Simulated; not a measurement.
## 1T-IrSTe monolayer: dipole of the cell against applied field, fitted and tested on a withheld row

System: 1T-IrSTe monolayer, 1 Te, 1 Ir and 1 S in the cell. Cell as run: a = 3.491, b = 3.491, c = 21.040 Å, angles 90.0, 90.0, 120.0°, 3 atoms. From the study “1T-IrSTe monolayer in a perpendicular field”.

Method: plane-wave DFT, PBE-D3(BJ), built-in PAW; response to a field along the normal, atoms held. The program's warnings: xc potential rough in thin density. There is no gap over 0.03 eV, with or without the field. The first relaxation ran with spin and lost its moment, and the later runs have none; other magnetic states were not tried. Spin-orbit coupling is left out, which matters for the bands of elements this heavy.

The table, with one value held back:

| applied field (V/Å) | dipole of the cell (e·Å) |
| --- | --- |
| -0.3 | -0.1381 |
| -0.1 | ? |
| 0 | -0.0433 |
| 0.1 | -0.0117 |
| 0.5 | 0.1153 |

Q: Fit the rows given and predict the dipole of the cell at applied field = -0.1 V/Å.

**Law.** In a weak field the induced dipole is proportional to the field, so the points should lie on a straight line whose intercept is the permanent dipole. In symbols, p = c0 + c1 F, with dipole of the cell in e·Å.

**Fit.** Least squares on 4 rows: the means are 0.075 for F and -0.01945 for the value; the sums about the means are Sxx = 0.3275 and Sxy = 0.103745. So c1 = Sxy/Sxx = 0.316779 and c0 = -0.01945 − c1 × 0.075 = -0.043208.

| applied field (V/Å) | computed | fit | computed − fit |
| --- | --- | --- | --- |
| -0.3 | -0.1381 | -0.13824 | 0.00014 |
| 0 | -0.0433 | -0.04321 | -0.00009 |
| 0.1 | -0.0117 | -0.01153 | -0.00017 |
| 0.5 | 0.1153 | 0.11518 | 0.00012 |

The slope, 0.317 e Å²/V, is the response of the cell; times 14.40 eV Å it is a polarisability volume α of 4.56 Å³. Over the cell's area of 10.56 Å², 4πα/A = 5.43 Å, which in a slab model is d (1 − 1/ε).

**Prediction.** At applied field = -0.1 V/Å the law predicts -0.07489 e·Å. The computed value is -0.0749 e·Å, within one unit of its last digit of the prediction. The row lies between fitted rows, so this is an interpolation. The miss is of the size of the rounding of the printed values.

Measured cost of this study's runs, whether or not they are used above (PBE-D3(BJ), TeIrS, 3 atoms, k-mesh 18×18×1, cutoff 420 eV), all on 4 threads of Intel Xeon Platinum 8259CL at 2.50GHz (Skylake/Cascade Lake), shared host:

| run | runs | wall time |
| --- | --- | --- |
| SCF, bands and DOS | 2 | 17 s each |
| SCF and bands | 3 | 8.2 to 8.7 s each |

[Hosts, paths, dates, database ids (printed as entryN), source tags and the programs' standing remarks are cut or masked in the printed files.]

[Maps of the electrostatic potential energy from the program leave out the sawtooth potential of an applied field or a dipole correction, so their vacuum need not be flat; planar profiles and work functions include it.]
